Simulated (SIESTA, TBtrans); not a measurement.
# 1 layer of CaO(001) between Nb(100) leads: electron transport, first of a series, part 4 of 4

How does the conductance change along a series of junctions, the first being 1 layer of CaO(001) between Nb(100) leads? The current runs along the third cell vector; the first and last atoms are layers of the leads.

SIESTA 5.4.2 and TBtrans 5.4.2; LDA, numerical atomic orbitals (DZP), PseudoDojo norm-conserving files converted to PSML; Green functions with half-infinite leads (the session's first sound run).

So far, conductance (G₀): step 4 (T(E) at 0 V, 15 atoms, case layers 1) 0.697; step 6 (16 atoms, case layers 2) 0.0919; step 8 (19 atoms, case layers 3) 0.00576; step 10 (20 atoms, case layers 4) 0.00113; step 12 (23 atoms, case layers 5) 6.7e-4.

### Step 14. T(E) at 0 V, 24 atoms, case layers 6

This step: LDA, numerical atomic orbitals (DZP), PseudoDojo norm-conserving files converted to PSML; Hamiltonian of the periodic cell between leads' self-energies (TBtrans 5.4.2).

TBT.fdf reads:

```
TS.Voltage 0 eV
TBT.HS DEV.TSHS
%block TBT.k
  16 0 0 0.0
  0 16 0 0.0
  0 0 1 0.0
%endblock TBT.k
%block TBT.Contour.line
  from -1.02 eV to 1.02 eV
  delta 0.04 eV
  method mid-rule
%endblock TBT.Contour.line
TBT.T.Bulk true
TBT.DOS.Gf true
TBT.T.Eig 0
TBT.Elecs.Eta 0.0001 eV
%include DEV.fdf
```

On the command line:

```sh
> OMP_NUM_THREADS=1 mpirun -n 4 tbtrans TBT.fdf > s5.tbt0.out
```

Log:

```text
[set-up: chosen lines alone; mixer, timer, moment and ruler lines and repeats of a warning are left out throughout]
                           *  WELCOME TO TBtrans  *
reinit: Reading from file TBT.fdf
reinit: System Label: DEV
tbt: Number of transport k-points = 130
tbt: Electronic temperature (reference)             =  300.0000 K
tbt: No applied bias
tbt:           >> Electrodes <<
tbt: >> Left
tbt:   Chemical shift                               =    0.000000 eV
tbt:   Electronic temperature                       =  300.000000 K
[...]
tbt:   Chemical shift                               =    0.000000 eV
tbt:   Electronic temperature                       =  300.000000 K
tbt:   Electrode self-energy imaginary Eta          =  0.1000E-03 eV
ts:              >> TBtrans contour <<
 Left principal cell is perfect!
 Right principal cell is perfect!
Region (16): [A]-device
  [ 5 -- 20 ]
  [ 1 -- 4 ]
  [ 21 -- 24 ]
  [ 16 -- 20 ]
Region (4): [TRI] device region
tbt: [memory] sum of electrode and sparse: 9.345 MB
tbt: Estimated file size of DEV.TBT.nc: 9.190 MB
[...]
Currents (ensure entire Fermi function window):
Left -> Right, V [V] / I [A]:  0.00000     V /  0.00000     A
Left -> Right, V [V] / P [W]:  0.00000     V /  0.00000     W
```

The job ended after 80 s (4 MPI ranks of Arm Neoverse V2, shared host; peak memory 0.24 GiB).

One spin. Transmission against energy, zero at the Fermi level:

```
energy (eV)  transmission
     -1.000        1.0e-6
     -0.920        1.8e-6
     -0.880        1.0e-6
     -0.800        2.2e-6
     -0.720        2.1e-6
     -0.640        5.9e-6
     -0.600        3.1e-6
     -0.520        1.2e-5
     -0.440        6.1e-6
     -0.360        5.5e-6
     -0.320        1.0e-5
     -0.240        7.3e-6
     -0.160        1.5e-5
     -0.120        1.7e-5
     -0.040        6.2e-5
      0.000        7.9e-5
      0.040        6.9e-4
      0.120        4.4e-4
      0.160        4.4e-4
      0.200       0.00371
      0.240       0.00294
      0.320        8.3e-4
      0.360        8.1e-4
      0.440        1.4e-5
      0.520        3.2e-4
      0.560        0.0222
      0.600       0.00466
      0.640       0.00283
      0.720       0.00106
      0.800       0.00189
      0.880        0.0121
      0.920        0.0152
      1.000       0.00527
```

The conductance is 2.0e-4 G0, 2.9e-4 times that of the case layers 1. That is a thermal mean; T at the Fermi level itself gives 7.9e-5 G0, and T(E) is not smooth near it. One point of the energy grid, at +0.04 eV, carries about 67 % of the thermally weighted sum, so the grid doesn't resolve T(E) there and the value is uncertain. Per area that is a resistance of 7.10 Ω µm².

### Step 15. The junction at zero bias, 27 atoms, case layers 7

This step: LDA, numerical atomic orbitals (DZP), PseudoDojo norm-conserving files converted to PSML; periodic run of the junction (SIESTA 5.4.2).

System of this step: 7 layers of CaO(001) between Nb(100) leads. The cell holds 27 atoms: 13 Nb, 7 O and 7 Ca. Cell: a = 3.320 Å, b = 3.320 Å, c = 38.960 Å, α = 90.0°, β = 90.0°, γ = 90.0°. Regions: left electrode layer, 4 atoms (4 Nb); scattering region, 19 atoms (5 Nb, 7 O and 7 Ca); right electrode layer, 4 atoms (4 Nb). The structure's axis is c.

Changed here: layers 7.

DEV.fdf reads:

```
SystemLabel DEV
NumberOfAtoms 27
NumberOfSpecies 3
%block ChemicalSpeciesLabel
  1 41 Nb
  2 8 O
  3 20 Ca
%endblock ChemicalSpeciesLabel
LatticeConstant 1.0 Ang
%block LatticeVectors
  3.320000 0.000000 0.000000
  0.000000 3.320000 0.000000
  0.000000 0.000000 38.960000
%endblock LatticeVectors
AtomicCoordinatesFormat Ang
%block AtomicCoordinatesAndAtomicSpecies
  0.000000 0.000000 0.830000 1
  1.660000 1.660000 2.490000 1
  0.000000 0.000000 4.150000 1
  1.660000 1.660000 5.810000 1
  0.000000 0.000000 7.470000 1
  1.660000 1.660000 9.130000 1
  1.660000 1.660000 11.330000 2
  0.000000 0.000000 11.330000 3
  0.000000 0.000000 13.770000 2
  1.660000 1.660000 13.770000 3
  1.660000 1.660000 16.210000 2
  0.000000 0.000000 16.210000 3
  0.000000 0.000000 18.650000 2
  1.660000 1.660000 18.650000 3
  1.660000 1.660000 21.090000 2
  0.000000 0.000000 21.090000 3
  0.000000 0.000000 23.530000 2
  1.660000 1.660000 23.530000 3
  1.660000 1.660000 25.970000 2
  0.000000 0.000000 25.970000 3
  1.660000 1.660000 28.170000 1
  0.000000 0.000000 29.830000 1
  1.660000 1.660000 31.490000 1
  0.000000 0.000000 33.150000 1
  1.660000 1.660000 34.810000 1
  0.000000 0.000000 36.470000 1
  1.660000 1.660000 38.130000 1
%endblock AtomicCoordinatesAndAtomicSpecies
XC.Functional LDA
XC.Authors PW92
PAO.BasisSize DZP
PAO.EnergyShift 0.01 Ry
PAO.SplitNorm 0.15
Mesh.Cutoff 300 Ry
ElectronicTemperature 300 K
Spin non-polarized
MaxSCFIterations 200
SCF.MustConverge true
SCF.DM.Tolerance 0.0001
SCF.H.Tolerance 0.001 eV
SCF.Mixer.Method Pulay
SCF.Mixer.Weight 0.05
SCF.Mixer.History 10
WriteMullikenPop 1
%block kgrid.MonkhorstPack
  8 0 0 0.0
  0 8 0 0.0
  0 0 2 0.0
%endblock kgrid.MonkhorstPack
%block TS.Elecs
  Left
  Right
%endblock TS.Elecs
%block TS.Elec.Left
  HS ELEC.TSHS
  DM-init bulk
  chemical-potential Left
  semi-inf-direction -A3
  electrode-position 1
  bulk true
  Eta 0.0001 eV
  Out-of-core true
  tbt.Out-of-core false
%endblock TS.Elec.Left
%block TS.Elec.Right
  HS ELEC.TSHS
  DM-init bulk
  chemical-potential Right
  semi-inf-direction +A3
  electrode-position end -1
  bulk true
  Eta 0.0001 eV
  Out-of-core true
  tbt.Out-of-core false
%endblock TS.Elec.Right
%block TS.ChemPots
  Left
  Right
%endblock TS.ChemPots
%block TS.ChemPot.Left
  mu V/2
  contour.eq
    begin
      C-Left
      T-Left
    end
%endblock TS.ChemPot.Left
%block TS.Contour.C-Left
  part circle
  from -80.0 eV + V/2 to -10 kT + V/2
  points 40
  method g-legendre
%endblock TS.Contour.C-Left
%block TS.Contour.T-Left
  part tail
  from prev to inf
  points 10
  method g-fermi
%endblock TS.Contour.T-Left
%block TS.ChemPot.Right
  mu -V/2
  contour.eq
    begin
      C-Right
      T-Right
    end
%endblock TS.ChemPot.Right
%block TS.Contour.C-Right
  part circle
  from -80.0 eV - V/2 to -10 kT - V/2
  points 40
  method g-legendre
%endblock TS.Contour.C-Right
%block TS.Contour.T-Right
  part tail
  from prev to inf
  points 10
  method g-fermi
%endblock TS.Contour.T-Right
TS.Elecs.Neglect.Principal true
TS.Contours.Eq.Pole 2.5 eV
%block TS.Contours.nEq
  neq
%endblock TS.Contours.nEq
%block TS.Contour.nEq.neq
  part line
  from -|V|/2 - 5 kT to |V|/2 + 5 kT
  delta 0.02 eV
  method mid-rule
%endblock TS.Contour.nEq.neq
Diag.ParallelOverK true
SaveElectrostaticPotential true
DM.UseSaveDM true
SolutionMethod diagon
TS.HS.Save true
```

On the command line:

```sh
> OMP_NUM_THREADS=1 mpirun -n 4 siesta DEV.fdf > s6.scf0.out
```

Log:

```text
[...]
initatomlists: Number of atoms, orbitals, and projectors:     27   401   451
siesta: k-grid: Number of k-points = 77
Attempting to read DM from file... Failed...
InitMesh: MESH = 36 x 36 x 432 = 559872
[...]
iscf     Eharris(eV)        E_KS(eV)     FreeEng(eV)     dDmax    Ef(eV) dHmax(eV)
[...]
scf:   29   -32562.565904   -32562.565904   -32562.621139  0.000071 -4.138805  0.001626
   scf:   30   -32562.565905   -32562.565904   -32562.621140  0.000132 -4.138820  0.001893
   scf:   31   -32562.565904   -32562.565904   -32562.621140  0.000043 -4.138819  0.002065
   scf:   32   -32562.565903   -32562.565904   -32562.621141  0.000069 -4.138840  0.000724
[...]
SCF Convergence by DM+H criterion
max |DM_out - DM_in|         :     0.0000689729
max |H_out - H_in|      (eV) :     0.0007235821
SCF cycle converged after 32 iterations
siesta:         Total =  -32562.565904
siesta:         Fermi =      -4.138840
Job completed
```

The job ended after 2.9 min (4 MPI ranks; peak memory 1.3 GiB).

Counted from each run's Fermi level, the end layer's on-site energies lie 0.010 eV from those of the bulk electrode, a small step on average. The largest force on an atom between the electrode layers is 2.4 eV/Å, so this geometry lies well off its minimum at this level.

### Step 16. Transmission at zero bias, 27 atoms, case layers 7

This step: LDA, numerical atomic orbitals (DZP), PseudoDojo norm-conserving files converted to PSML; Hamiltonian of the periodic cell between leads' self-energies (TBtrans 5.4.2).

TBT.fdf is that of step 14.

On the command line:

```sh
> OMP_NUM_THREADS=1 mpirun -n 4 tbtrans TBT.fdf > s6.tbt0.out
```

Log:

```text
[set-up: chosen lines alone; mixer, timer, moment and ruler lines and repeats of a warning are left out throughout]
                           *  WELCOME TO TBtrans  *
reinit: Reading from file TBT.fdf
reinit: System Label: DEV
tbt: Number of transport k-points = 130
tbt: Electronic temperature (reference)             =  300.0000 K
tbt: No applied bias
tbt:           >> Electrodes <<
tbt: >> Left
tbt:   Chemical shift                               =    0.000000 eV
tbt:   Electronic temperature                       =  300.000000 K
[...]
tbt:   Chemical shift                               =    0.000000 eV
tbt:   Electronic temperature                       =  300.000000 K
tbt:   Electrode self-energy imaginary Eta          =  0.1000E-03 eV
ts:              >> TBtrans contour <<
 Left principal cell is perfect!
 Right principal cell is perfect!
Region (19): [A]-device
  [ 5 -- 23 ]
  [ 1 -- 4 ]
  [ 24 -- 27 ]
  [ 20 -- 23 ]
Region (4): [TRI] device region
tbt: [memory] sum of electrode and sparse: 10.122 MB
tbt: Estimated file size of DEV.TBT.nc: 10.228 MB
[...]
Currents (ensure entire Fermi function window):
Left -> Right, V [V] / I [A]:  0.00000     V /  0.00000     A
Left -> Right, V [V] / P [W]:  0.00000     V /  0.00000     W
```

Elapsed: 81 s, on 4 MPI ranks; peak memory 0.26 GiB.

One spin. Transmission against energy, zero at the Fermi level:

```
energy (eV)  transmission
     -1.000        2.6e-7
     -0.960        2.2e-7
     -0.880        2.3e-7
     -0.840        2.5e-7
     -0.800        4.0e-7
     -0.720        4.0e-7
     -0.680        5.0e-7
     -0.640        9.4e-7
     -0.560        4.7e-7
     -0.520        2.9e-6
     -0.440        1.0e-6
     -0.400        1.2e-6
     -0.360        1.1e-6
     -0.280        1.8e-6
     -0.240        1.6e-6
     -0.200        1.9e-6
     -0.120        4.5e-6
     -0.080        5.2e-6
     -0.040        9.8e-6
      0.000        2.7e-5
      0.040        1.4e-4
      0.080        8.4e-4
      0.120        1.9e-4
      0.200       0.00492
      0.240       0.00130
      0.280        4.7e-4
      0.360        5.4e-4
      0.400        8.6e-5
      0.440        9.2e-6
      0.520        1.5e-4
      0.560        0.0175
      0.640       0.00259
      0.680       0.00227
      0.720       0.00604
      0.760        0.0151
      0.800       0.00460
      0.840       0.00444
      0.880       0.00599
      0.960       0.00293
      1.000       0.00729
```

The conductance is 9.3e-5 G0, 1.3e-4 times that of the case layers 1. That is a thermal mean; T at the Fermi level itself gives 2.7e-5 G0. Per area that is a resistance of 15.3 Ω µm².

### Step 17. Side by side

The runs compared:

```
    case  conductance (G₀)
layers 1            0.6966
layers 2           0.09192
layers 3          0.005761
layers 4          0.001129
layers 5           6.73e-4
layers 6           2.00e-4
layers 7           9.28e-5
```

The runs together. The transmission by energy, zero at the Fermi level:

```
energy (eV)  layers 1  layers 2  layers 3  layers 5  layers 6  layers 7
     -1.000     0.214   0.00893    4.1e-4    6.3e-6    1.0e-6    2.6e-7
     -0.920     0.221    0.0111   0.00108    1.7e-5    1.8e-6    3.2e-7
     -0.800     0.270    0.0103    8.2e-4    1.5e-5    2.2e-6    4.0e-7
     -0.680     0.284    0.0140    8.1e-4    9.1e-6    2.4e-6    5.0e-7
     -0.600     0.297    0.0164    9.7e-4    1.0e-5    3.1e-6    5.5e-7
     -0.520     0.355    0.0299   0.00421    1.0e-4    1.2e-5    2.9e-6
     -0.400     0.446    0.0234   0.00204    4.2e-5    7.0e-6    1.2e-6
     -0.280     0.588    0.0390   0.00170    4.7e-5    9.9e-6    1.8e-6
     -0.200     0.617    0.0263   0.00157    4.1e-5    8.3e-6    1.9e-6
     -0.120     0.673    0.0313   0.00149    6.7e-5    1.7e-5    4.5e-6
     -0.040     0.713    0.0782   0.00168    1.9e-4    6.2e-5    9.8e-6
      0.000     0.693    0.0796   0.00367    3.5e-4    7.9e-5    2.7e-5
      0.120     0.645     0.161   0.00536   0.00217    4.4e-4    1.9e-4
      0.200     0.532     0.161   0.00336   0.00390   0.00371   0.00492
      0.280     0.417     0.135    0.0176   0.00259    9.3e-4    4.7e-4
      0.400     0.398    0.0340   0.00733    2.6e-4    1.1e-4    8.6e-5
      0.440     0.513    0.0269    7.5e-4    5.3e-5    1.4e-5    9.2e-6
      0.520     0.461    0.0598   0.00945    3.6e-4    3.2e-4    1.5e-4
      0.600     0.437    0.0266    0.0188   0.00653   0.00466   0.00354
      0.680     0.408    0.0184   0.00663   0.00184   0.00130   0.00227
      0.800     0.412    0.0222    0.0295   0.00208   0.00189   0.00460
      0.920     0.324    0.0421   0.00542   0.00239    0.0152   0.00217
      1.000     0.301    0.0688   0.00678   0.00731   0.00527   0.00729
```

### Step 18. Trend over the series

This step: conductance over a series of junctions (SIESTA post-processed).

The members are gathered to read the trend.

The conductance by layers:

```
layers  conductance (G0 = 2e²/h, a cell)
  1.00                             0.697
  2.00                            0.0919
  3.00                           0.00576
  4.00                           0.00113
  5.00                            6.7e-4
  6.00                            2.0e-4
  7.00                            9.3e-5
```

### Step 19. Results

```
conductance, layers 1 : 0.697 G₀
conductance, layers 7 : 9.3e-5 G₀
```

**Reading.** The conductance goes from 0.697 to 9.3e-5 G0 as the number of layers goes from 1 to 7, falling at every step. Narrow spikes of T(E) on this mesh rule some members, so no decay constant is fitted. In the case layers 1 the junction passes 25 % of what the lead's channels allow. The geometry stands as built, unrelaxed; at zero bias the first case bears forces up to 1.6 eV/Å on atoms away from the electrode layers. In the case layers 6 T(E) doesn't run one way near the Fermi level; it lies from 2.0e-5 to 6.9e-4 within 0.08 eV. The transverse mesh and the energy step were not refined, so the conductance is not shown to be converged. The film is strained to the lead's lattice, with one termination and registry. Of the session's 22 records, 6 are not shown: repeated electrode runs and relaxations, cycles of the same form as earlier ones, some side tests of settings, or summaries that rest on unsound runs.

[Logs are printed without paths, hosts, clocks, repeated set-up lines and the standing remarks that a program may print on its own settings, such as how far it seeks lower states.]

[Hosts, paths, dates, database ids (printed as entryN), source tags and the programs' standing remarks are cut or masked in the printed files.]

[The hand estimate by Mott's formula is printed only where it lies within 25 % of the full integral.]
